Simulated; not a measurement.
# Calculated records

```cif
data_eu3mgal8si8
_symmetry_space_group_name_H-M 'C2/m'
_symmetry_Int_Tables_number 12
_cell_length_a 14.2282
_cell_length_b 8.3132
_cell_length_c 10.1214
_cell_angle_alpha 90.000
_cell_angle_beta 134.658
_cell_angle_gamma 90.000
_cell_volume 851.56
loop_
_atom_site_label
_atom_site_type_symbol
_atom_site_symmetry_multiplicity
_atom_site_Wyckoff_symbol
_atom_site_fract_x
_atom_site_fract_y
_atom_site_fract_z
_atom_site_occupancy
Si1 Si 8 j 0.28956 0.25664 0.33835 1
Si2 Si 4 i 0.53286 0.00000 0.83311 1
Si3 Si 4 i 0.52696 0.50000 0.82666 1
Al1 Al 8 j 0.10469 0.25144 0.33410 1
Al2 Al 4 i 0.35151 0.00000 0.83317 1
Al3 Al 4 i 0.84525 0.00000 0.83040 1
Eu1 Eu 2 d 0.50000 0.00000 0.50000 1
Eu2 Eu 4 e 0.25000 0.25000 0.00000 1
Mg1 Mg 2 c 0.50000 0.50000 0.50000 1
_calc_subject 'Eu3MgAl8Si8 (Eu on 75 % of the Mg sites, one arrangement): unfolded bands'
_calc_method 'DFT, PBE+U, plane-wave PAW, default files, scalar-relativistic'
_calc_program 'unnamed code'
_calc_settings_of_one_run 'cutoff 420 eV, 6×6×6 k-mesh, Fermi-Dirac occupations, smearing width 0.05 eV, collinear spin, photon energies (21.2, 60, 1486.7, 5950) eV, gaussian fwhm 0.1 eV, lorentzian fwhm at zero 0.2 eV, lorentzian slope 0.03 eV per eV, sample temperature 300 K, light linear, emission gaussian fwhm 0.3 eV, DOS method Gaussian, spectral half width 0.15 eV, supercell matrix ([-1, 0, 1], [-1, 0, -1], [0, -2, 0]), paw, starting moments on Eu, summing to 21 μB'
_calc_cost '2 runs, 6.2 min in all on 4 threads of AMD EPYC 9R45, shared host (the runs of this entry)'
_calc_notes 'The structure was built from a prototype and need not be the compound’s stable phase. The run is spin-polarised, with a total moment of 21.02 μB a cell (absolute 21.70). The program’s warnings: filled band counts differ across k points, gradients without spin orbit and moment headroom below auto. Band theory can’t give the multiplets or the screened and unscreened peaks that open f shells show in photoemission, so the f part is a rough guide. Spin–orbit coupling is left out, which matters for the heavy atoms here.'
_calc_least_gap_of_the_main_run_on_its_meshes_and_path 'under 0.05 eV or none'
_calc_weight_of_the_stored_levels_near_the_edges_6_ev_each_way_at_most_held_by_levels_of_under_half_a_state '34 %, in 14.7 levels a point'
_calc_strongest_listed_peak_within_13_ev_of_the_zero_at_1486p7_ev '1.9 eV binding, mostly Eu 4f'
_calc_strongest_listed_peak_within_13_ev_of_the_zero_at_21p2_ev '1.9 eV binding, mostly Eu 4f'
_calc_eu_4f_centre_of_the_filled_part '-1.88 eV (7.0 states an atom)'
```

[Logs are printed without paths, hosts, clocks, repeated set-up lines and the standing remarks that a program may print on its own settings, such as how far it seeks lower states.]

[Hosts, paths, dates, database ids (printed as entryN), source tags and the programs' standing remarks are cut or masked in the printed files.]

[Maps of the electrostatic potential energy from the program leave out the sawtooth potential of an applied field or a dipole correction, so their vacuum need not be flat; work functions include it.]
